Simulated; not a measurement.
# A low-energy model for ReCl2 (1T sheet): bands, U and J

Aim: U, U′ and J for the Re t2g shell of ReCl2 (1T sheet).

Calculated with an electronic-structure code; non-magnetic LDA, then constrained RPA, plane waves, PAW.

This is a report of a sequence of runs, with most program output left out.

**1. Starting point**

The cell holds 3 atoms: 1 Re and 2 Cl. Its edges and angles: a = 3.595 Å, b = 3.595 Å, c = 30.112 Å, α = 90.0°, β = 90.0°, γ = 120.0°. Vacuum lies along c.

The structure was relaxed with LDA. The structure was generated from a model, not taken from a measurement. The runs that relaxed it are not among those shown. The program's search for lower electronic states was switched off, so nothing shows that the state found is the lowest. Spin-orbit coupling is left out unless a step names it. The default PAW set here is soft_2. Its files were made with PBE. The Coulomb interaction is cut off across the vacuum.

**2. LDA bands and orbital weights**

This step: DFT, LDA, plane waves, PAW.

The input, input.yaml:

```yaml
crystal:
  lattice:
    - [2.54202218, -2.54202218, 0.0]
    - [-2.54202218, 0.0, -2.54202218]
    - [17.38503569, 17.38503569, -17.38503569]
  atoms:
    - { symbol: Re, position: [0.0, 0.0, 0.3180797022] }
    - { symbol: Cl, position: [0.3333333333, 0.6666666667, 0.3563615235] }
    - { symbol: Cl, position: [0.6666666667, 0.3333333333, 0.2797978809] }
  periodic: [true, true, false]
kpoints:
  mp_grid: { grid: [6, 6, 1] }
  band_path:
    path:
      - [0.0, 0.0, 0.0]
      - [0.5, 0.0, 0.0]
      - [0.33333333, 0.33333333, 0.0]
      - [0.0, 0.0, 0.0]
    npoints: 10
hamiltonian:
  xc: lda
scf:
  occupations: { method: gaussian, width: 0.08 }
  n_extra_bands: 19
  max_iter: 150
  lower_state_search: "off"
output:
  eigenvalues: true
  forces: true
  stress: true
  fatbands: true
  write_density: true
  write_potential: true
  elf: true
  volumetric_format: npy
```

On the command line:

```console
> dft run input.yaml --threads 8 --pin off --max-ram 14745MiB --backend cpu --events-out ev --progress --plain --runs-dir out
```

Run time: 3.2 s. Hardware: 8 threads of Arm Neoverse V2, shared host; peak memory 0.71 GiB.

The electronic bands at the labelled points (eV, zero at the Fermi level):

| point | band 12 | band 13 | band 14 | band 15 | band 16 | band 17 | band 18 | band 19 |
| --- | --- | --- | --- | --- | --- | --- | --- | --- |
| Γ | -4.61 | -1.45 | -1.45 | -0.25 | 2.62 | 2.62 | 2.81 | 3.67 |
| halfway | -4.43 | -1.34 | -0.42 | 0.16 | 1.53 | 2.25 | 4.13 | 4.53 |
| M | -5.13 | -1.45 | -0.39 | -0.09 | 2.64 | 2.80 | 4.52 | 4.65 |
| halfway | -5.25 | -1.10 | -0.30 | -0.08 | 2.20 | 2.61 | 5.06 | 5.45 |
| K | -5.65 | -1.12 | 0.02 | 0.02 | 2.18 | 2.18 | 5.70 | 6.54 |
| halfway | -4.44 | -0.89 | -0.62 | 0.12 | 1.75 | 1.81 | 4.72 | 4.90 |
| Γ | -4.61 | -1.45 | -1.45 | -0.25 | 2.62 | 2.62 | 2.81 | 3.67 |

Of the projections kept (Re 5d, Cl 3p), the largest for each band there; the rest of the weight can lie on other orbitals:

```
point     band 12     band 13     band 14     band 15     band 16     band 17     band 18     band 19
    Γ  Cl 3p 0.99  Re 5d 0.96  Re 5d 0.96  Re 5d 0.66  Re 5d 0.56  Re 5d 0.56  Cl 3p 0.09           -
    M  Cl 3p 0.99  Re 5d 0.77  Re 5d 0.92  Re 5d 0.99  Re 5d 0.62  Re 5d 0.68           -  Cl 3p 0.17
    K  Cl 3p 0.98  Re 5d 0.96  Re 5d 0.83  Re 5d 0.83  Re 5d 0.62  Re 5d 0.62  Cl 3p 0.20           -
    Γ  Cl 3p 0.99  Re 5d 0.96  Re 5d 0.96  Re 5d 0.66  Re 5d 0.56  Re 5d 0.56  Cl 3p 0.09           -
```

Electrostatic potential energy in the ca plane at fractional y = 0.333, with atoms of Cl within 0.2 Å of it. With pseudopotentials it is smooth inside the atoms' cores, unlike the true potential.

Ten even steps from '0' (-28 eV) to '9' (0 eV), each cell a mean:
```
99999999999999999986456788899999999999999999
99999999999999999950002789999999999999999999
99999999999999999830000689999999999999999999
99999999999999999840000689999999999999999999
99999999999999999973115788999999999999999999
99999999999999999998777777889999999999999999
99999999999999999999986556678999999999999999
99999999999999999999986545678999999999999999
99999999999999999999887667788999999999999999
```
Columns run along c (16.0 Å, from fractional 0.03 to 0.56 of the cell; values clipped at the 3rd and 97th percentile), rows up along a (3.6 Å). Atoms in or near the plane, at fractional coordinates: Cl at (0.28, 0.67).

ELF in the ca plane at fractional y = 0.333, with atoms of Cl within 0.2 Å of it. It is the smooth field of the valence electrons, not physical close to the nuclei.

Ten even steps from '0' (0.00) to '9' (0.92), each cell a mean:
```
00000000000000012578885212222100000000000000
00000000000000025899888511000000000000000000
00000000000000137998458620000000000000000000
00000000000000136999668620000000000000000000
00000000000000014789997411111000000000000000
00000000000000001346663222343210000000000000
00000000000000000001223323676521000000000000
00000000000000000001134323677531000000000000
00000000000000000123432223565320000000000000
```
Columns run along c (16.0 Å, from fractional 0.03 to 0.56 of the cell), rows up along a (3.6 Å). Atoms in or near the plane, at fractional coordinates: Cl at (0.28, 0.67).

**3. Constrained RPA: Re t2g, bands v3 to v1, 6×6×1 mesh, medium accuracy**

Constrained RPA screens the interaction with every transition except those inside the target bands, which a later many-body model would treat itself.

This step: constrained RPA on LDA, plane waves, PAW.

input.yaml, the sections that differ from step 2:

```yaml
kpoints:
  mp_grid: { grid: [6, 6, 1] }
output:
  crpa:
    kmesh: [6, 6, 1]
    target_bands: [v3, v1]
    projections: [{ species: Re, l: d, shell: 5, orbitals: [dxz, dyz, dxy] }]
  local_orbitals:
    kmesh: [12, 12, 1]
    orbitals: [{ species: Re, l: d, shell: 5, orbitals: [dxz, dyz, dxy] }]
    window: { bands: [v3, v1] }
    seedname: lo
# crystal, hamiltonian, scf: as in step 2
```

The job ended after 54 s (8 threads; peak memory 2.6 GiB).

This step gave:

| Item | Value |
| --- | --- |
| U | 3.030 eV |
| U prime (inter-orbital) | 2.442 eV |
| J | 0.2618 eV |
| bare V | 10.68 eV |
| bare J | 0.3914 eV |
| stated bound on U | 0.008642 eV |
| U over bare V | 0.2837 |
| electrons in the window | 5.000 |
| head of the constrained inverse dielectric matrix | 0.6365 |
| least eigenvalue of the projection's overlap | 0.6606 |
| target functions | 3 |
| bands in the sums | 30 |
| r.m.s. miss of the model bands | 1.46e-4 eV |
| width of the target bands | 1.636 eV |
| weight of the projected orbitals in the window | 0.8558 |

On the Re t2g shell, screening brings the on-site interaction from 10.7 eV down to U = 3.03 eV.

Kanamori averages over each shell's functions. Crpa shells, by row:

```csv
site,element,shell,orbitals,U (eV),U' (eV),J (eV),bare V (eV),bare V' (eV),bare J (eV),bound on U (eV)
1,Re,5D,3,3.03,2.442,0.2618,10.68,9.813,0.3914,0.008642
```

Density-density elements U_iijj, eV. U matrix, by row:

| orbital | Re1 dxz | Re1 dyz | Re1 dxy |
| --- | --- | --- | --- |
| Re1 dxz | 3.03 | 2.442 | 2.442 |
| Re1 dyz | 2.442 | 3.03 | 2.442 |
| Re1 dxy | 2.442 | 2.442 | 3.03 |

Exchange elements U_ijji, eV. J matrix, by row:

```
orbital  Re1 dxz  Re1 dyz  Re1 dxy
Re1 dxz        -    0.262    0.262
Re1 dyz    0.262        -    0.262
Re1 dxy    0.262    0.262        -
```

Projected local orbitals of the target window. Electronic bands along the path, in eV, zero at the Fermi level; # counts the bands kept:

```
  point     #1     #2     #3
      Γ  -1.45  -1.45  -0.25
halfway  -1.34  -0.42   0.16
      M  -1.45  -0.39  -0.09
halfway  -1.10  -0.30  -0.08
      K  -1.12   0.02   0.02
halfway  -0.89  -0.62   0.12
      Γ  -1.45  -1.45  -0.25
```

The same for Kohn-Sham, solved directly:

| point | #1 | #2 | #3 |
| --- | --- | --- | --- |
| Γ | -1.45 | -1.45 | -0.25 |
| M | -1.45 | -0.39 | -0.09 |
| K | -1.12 | 0.02 | 0.02 |
| Γ | -1.45 | -1.45 | -0.25 |

Onsite levels, by row:

```
orbital  level less Fermi level (eV)
Re1 dxz                      -0.5419
Re1 dyz                      -0.5419
Re1 dxy                      -0.5419
```

Largest distinct elements between sites. Hoppings, by row:

| from | to | cell | distance (Å) | t (eV) |
| --- | --- | --- | --- | --- |
| Re1 dxy | Re1 dxy | -1 0 0 | 3.595 | -0.2522 |
| Re1 dxz | Re1 dxz | 0 2 0 | 7.19 | -0.1079 |
| Re1 dxz | Re1 dyz | -1 0 0 | 3.595 | 0.1028 |
| Re1 dxz | Re1 dyz | 0 1 0 | 3.595 | 0.0712 |
| Re1 dxy | Re1 dxy | -1 -1 0 | 3.595 | 0.0696 |
| Re1 dxz | Re1 dxy | -1 1 0 | 6.227 | 0.06 |
| Re1 dxy | Re1 dxy | -1 1 0 | 6.227 | -0.0132 |
| Re1 dxz | Re1 dxy | 0 -2 0 | 7.19 | -0.011 |
| Re1 dyz | Re1 dxz | -2 0 0 | 7.19 | -0.0061 |
| Re1 dxy | Re1 dxy | 0 -2 0 | 7.19 | 0.0044 |
| Re1 dyz | Re1 dyz | -3 -2 0 | 9.511 | -0.004 |
| Re1 dxz | Re1 dxy | 3 3 0 | 10.79 | 0.0032 |

**4. Constrained RPA: Re d, bands v3 to c2, 6×6×1 mesh, medium accuracy**

input.yaml, the sections that differ from step 3:

```yaml
output:
  crpa:
    kmesh: [6, 6, 1]
    target_bands: [v3, c2]
    projections: [{ species: Re, l: d, shell: 5 }]
  local_orbitals:
    kmesh: [12, 12, 1]
    orbitals: [{ species: Re, l: d, shell: 5 }]
    window: { bands: [v3, c2] }
    seedname: lo
# crystal, kpoints, hamiltonian, scf: as in step 3
```

Wall time 89 s (8 threads); peak memory 2.8 GiB.

This step gave:

```
U                                                 : 3.787 eV
U prime (inter-orbital)                           : 3.219 eV
J                                                 : 0.2504 eV
bare V                                            : 10.43 eV
bare J                                            : 0.3503 eV
stated bound on U                                 : 0.01187 eV
U over bare V                                     : 0.3632
electrons in the window                           : 5.000
head of the constrained inverse dielectric matrix : 0.7131
least eigenvalue of the projection's overlap      : 0.5389
target functions                                  : 5
bands in the sums                                 : 34
r.m.s. miss of the model bands                    : 0.001956 eV
width of the target bands                         : 4.254 eV
weight of the projected orbitals in the window    : 0.7543
```

On the Re d shell, screening brings the on-site interaction from 10.4 eV down to U = 3.79 eV.

Kanamori averages over each shell's functions. Crpa shells, by row:

```
site  element  shell  orbitals  U (eV)  U' (eV)  J (eV)  bare V (eV)  bare V' (eV)  bare J (eV)  bound on U (eV)
   1       Re     5D         5   3.787    3.219  0.2504        10.43         9.606       0.3503          0.01187
```

Density-density elements U_iijj, eV. U matrix, by row:

| orbital | Re1 dz2 | Re1 dxz | Re1 dyz | Re1 dx2-y2 | Re1 dxy |
| --- | --- | --- | --- | --- | --- |
| Re1 dz2 | 3.498 | 3.272 | 3.272 | 2.926 | 3.076 |
| Re1 dxz | 3.272 | 3.98 | 3.342 | 3.141 | 3.342 |
| Re1 dyz | 3.272 | 3.342 | 3.98 | 3.141 | 3.342 |
| Re1 dx2-y2 | 2.926 | 3.141 | 3.141 | 3.498 | 3.337 |
| Re1 dxy | 3.076 | 3.342 | 3.342 | 3.337 | 3.98 |

Exchange elements U_ijji, eV. J matrix, by row:

```csv
orbital,Re1 dz2,Re1 dxz,Re1 dyz,Re1 dx2-y2,Re1 dxy
Re1 dz2,-,0.198,0.198,0.286,0.273
Re1 dxz,0.198,-,0.293,0.248,0.293
Re1 dyz,0.198,0.293,-,0.248,0.293
Re1 dx2-y2,0.286,0.248,0.248,-,0.173
Re1 dxy,0.273,0.293,0.293,0.173,-
```

Projected local orbitals of the target window. The electronic bands at the labelled points (eV, zero at the Fermi level; # counts the bands kept):

| point | #1 | #2 | #3 | #4 | #5 |
| --- | --- | --- | --- | --- | --- |
| Γ | -1.45 | -1.45 | -0.25 | 2.62 | 2.62 |
| halfway | -1.34 | -0.42 | 0.16 | 1.53 | 2.25 |
| M | -1.45 | -0.39 | -0.09 | 2.64 | 2.80 |
| halfway | -1.10 | -0.30 | -0.08 | 2.20 | 2.61 |
| K | -1.12 | 0.02 | 0.02 | 2.18 | 2.18 |
| halfway | -0.89 | -0.62 | 0.12 | 1.75 | 1.81 |
| Γ | -1.45 | -1.45 | -0.25 | 2.62 | 2.62 |

The same for Kohn-Sham, solved directly:

| point | #1 | #2 | #3 | #4 | #5 |
| --- | --- | --- | --- | --- | --- |
| Γ | -1.45 | -1.45 | -0.25 | 2.62 | 2.62 |
| M | -1.45 | -0.39 | -0.09 | 2.64 | 2.80 |
| K | -1.12 | 0.02 | 0.02 | 2.18 | 2.18 |
| Γ | -1.45 | -1.45 | -0.25 | 2.62 | 2.62 |

Onsite levels, by row:

```csv
orbital,level less Fermi level (eV)
Re1 dz2,2
Re1 dxz,-0.4329
Re1 dyz,-0.4329
Re1 dx2-y2,2
Re1 dxy,-0.4329
```

Largest distinct elements between sites. Hoppings, by row:

```
      from          to     cell  distance (Å)   t (eV)
   Re1 dz2     Re1 dxy    1 0 0         3.595   0.3637
   Re1 dyz  Re1 dx2-y2    1 1 0         3.595   -0.315
   Re1 dxz     Re1 dxz    0 1 0         3.595  -0.2147
   Re1 dxz     Re1 dz2    0 1 0         3.595   0.1819
Re1 dx2-y2  Re1 dx2-y2   -2 0 0          7.19   0.1644
   Re1 dz2     Re1 dz2  -2 -2 0          7.19    0.111
   Re1 dz2  Re1 dx2-y2    2 2 0          7.19   0.0924
   Re1 dxy     Re1 dxz   1 -1 0         6.227   0.0816
   Re1 dxz     Re1 dxy  -1 -1 0         3.595  -0.0795
   Re1 dyz     Re1 dyz   0 -1 0         3.595   0.0753
   Re1 dz2     Re1 dz2    1 0 0         3.595  -0.0742
   Re1 dz2     Re1 dz2   0 -1 0         3.595  -0.0722
```

**5. Constrained RPA: Re t2g + anion p, bands v9 to v1, 6×6×1 mesh, medium accuracy**

input.yaml, the sections that differ from step 4:

```yaml
output:
  crpa:
    kmesh: [6, 6, 1]
    target_bands: [v9, v1]
    projections:
      - { species: Re, l: d, shell: 5, orbitals: [dxz, dyz, dxy] }
      - { species: Cl, l: p, shell: 3 }
  local_orbitals:
    kmesh: [12, 12, 1]
    orbitals:
      - { species: Re, l: d, shell: 5, orbitals: [dxz, dyz, dxy] }
      - { species: Cl, l: p, shell: 3 }
    window: { bands: [v9, v1] }
    seedname: lo
# crystal, kpoints, hamiltonian, scf: as in step 4
```

It took 2.9 min on 8 threads; peak memory 2.9 GiB; 22 min of CPU time.

Numbers from this step:

```
U                                                 : 3.426 eV
U prime (inter-orbital)                           : 2.721 eV
J                                                 : 0.3211 eV
bare V                                            : 12.15 eV
bare J                                            : 0.4787 eV
stated bound on U                                 : 0.006689 eV
U over bare V                                     : 0.2819
electrons in the window                           : 17
head of the constrained inverse dielectric matrix : 0.6410
least eigenvalue of the projection's overlap      : 0.5350
target functions                                  : 9
bands in the sums                                 : 30
r.m.s. miss of the model bands                    : 1.05e-4 eV
width of the target bands                         : 8.942 eV
weight of the projected orbitals in the window    : 0.9486
```

On the Re t2g shell, screening brings the on-site interaction from 12.2 eV down to U = 3.43 eV.

Kanamori averages over each shell's functions. Crpa shells, by row:

| site | element | shell | orbitals | U (eV) | U' (eV) | J (eV) | bare V (eV) | bare V' (eV) | bare J (eV) | bound on U (eV) |
| --- | --- | --- | --- | --- | --- | --- | --- | --- | --- | --- |
| 1 | Re | 5D | 3 | 3.426 | 2.721 | 0.3211 | 12.15 | 11.14 | 0.4787 | 0.006689 |
| 2 | Cl | 3P | 3 | 4.78 | 3.773 | 0.448 | 13.37 | 11.74 | 0.7014 | 0.01074 |
| 3 | Cl | 3P | 3 | 4.78 | 3.773 | 0.448 | 13.37 | 11.74 | 0.7014 | 0.01074 |

Projected local orbitals of the target window. Electronic bands along the path, in eV, zero at the Fermi level; # counts the bands kept:

| point | #6 | #7 | #8 | #9 |
| --- | --- | --- | --- | --- |
| Γ | -4.61 | -1.45 | -1.45 | -0.25 |
| halfway | -4.43 | -1.34 | -0.42 | 0.16 |
| M | -5.13 | -1.45 | -0.39 | -0.09 |
| halfway | -5.25 | -1.10 | -0.30 | -0.08 |
| K | -5.65 | -1.12 | 0.02 | 0.02 |
| halfway | -4.44 | -0.89 | -0.62 | 0.12 |
| Γ | -4.61 | -1.45 | -1.45 | -0.25 |

The same for Kohn-Sham, solved directly:

```csv
point,#6,#7,#8,#9
Γ,-4.61,-1.45,-1.45,-0.25
M,-5.13,-1.45,-0.39,-0.09
K,-5.65,-1.12,0.02,0.02
Γ,-4.61,-1.45,-1.45,-0.25
```

(Part 1 of 2 ends here.)

[Paths, hosts, dates, memory and timing lines, banners, echoed tables and standing remarks are left out of the program output.]

[Logs are printed without paths, hosts, clocks, repeated set-up lines and the standing remarks that a program may print on its own settings, such as how far it seeks lower states.]

[Runs of the session that timed out or met a known fault of the program may be left out.]

[Hosts, paths, dates, database ids (printed as entryN), source tags and the programs' standing remarks are cut or masked in the printed files.]
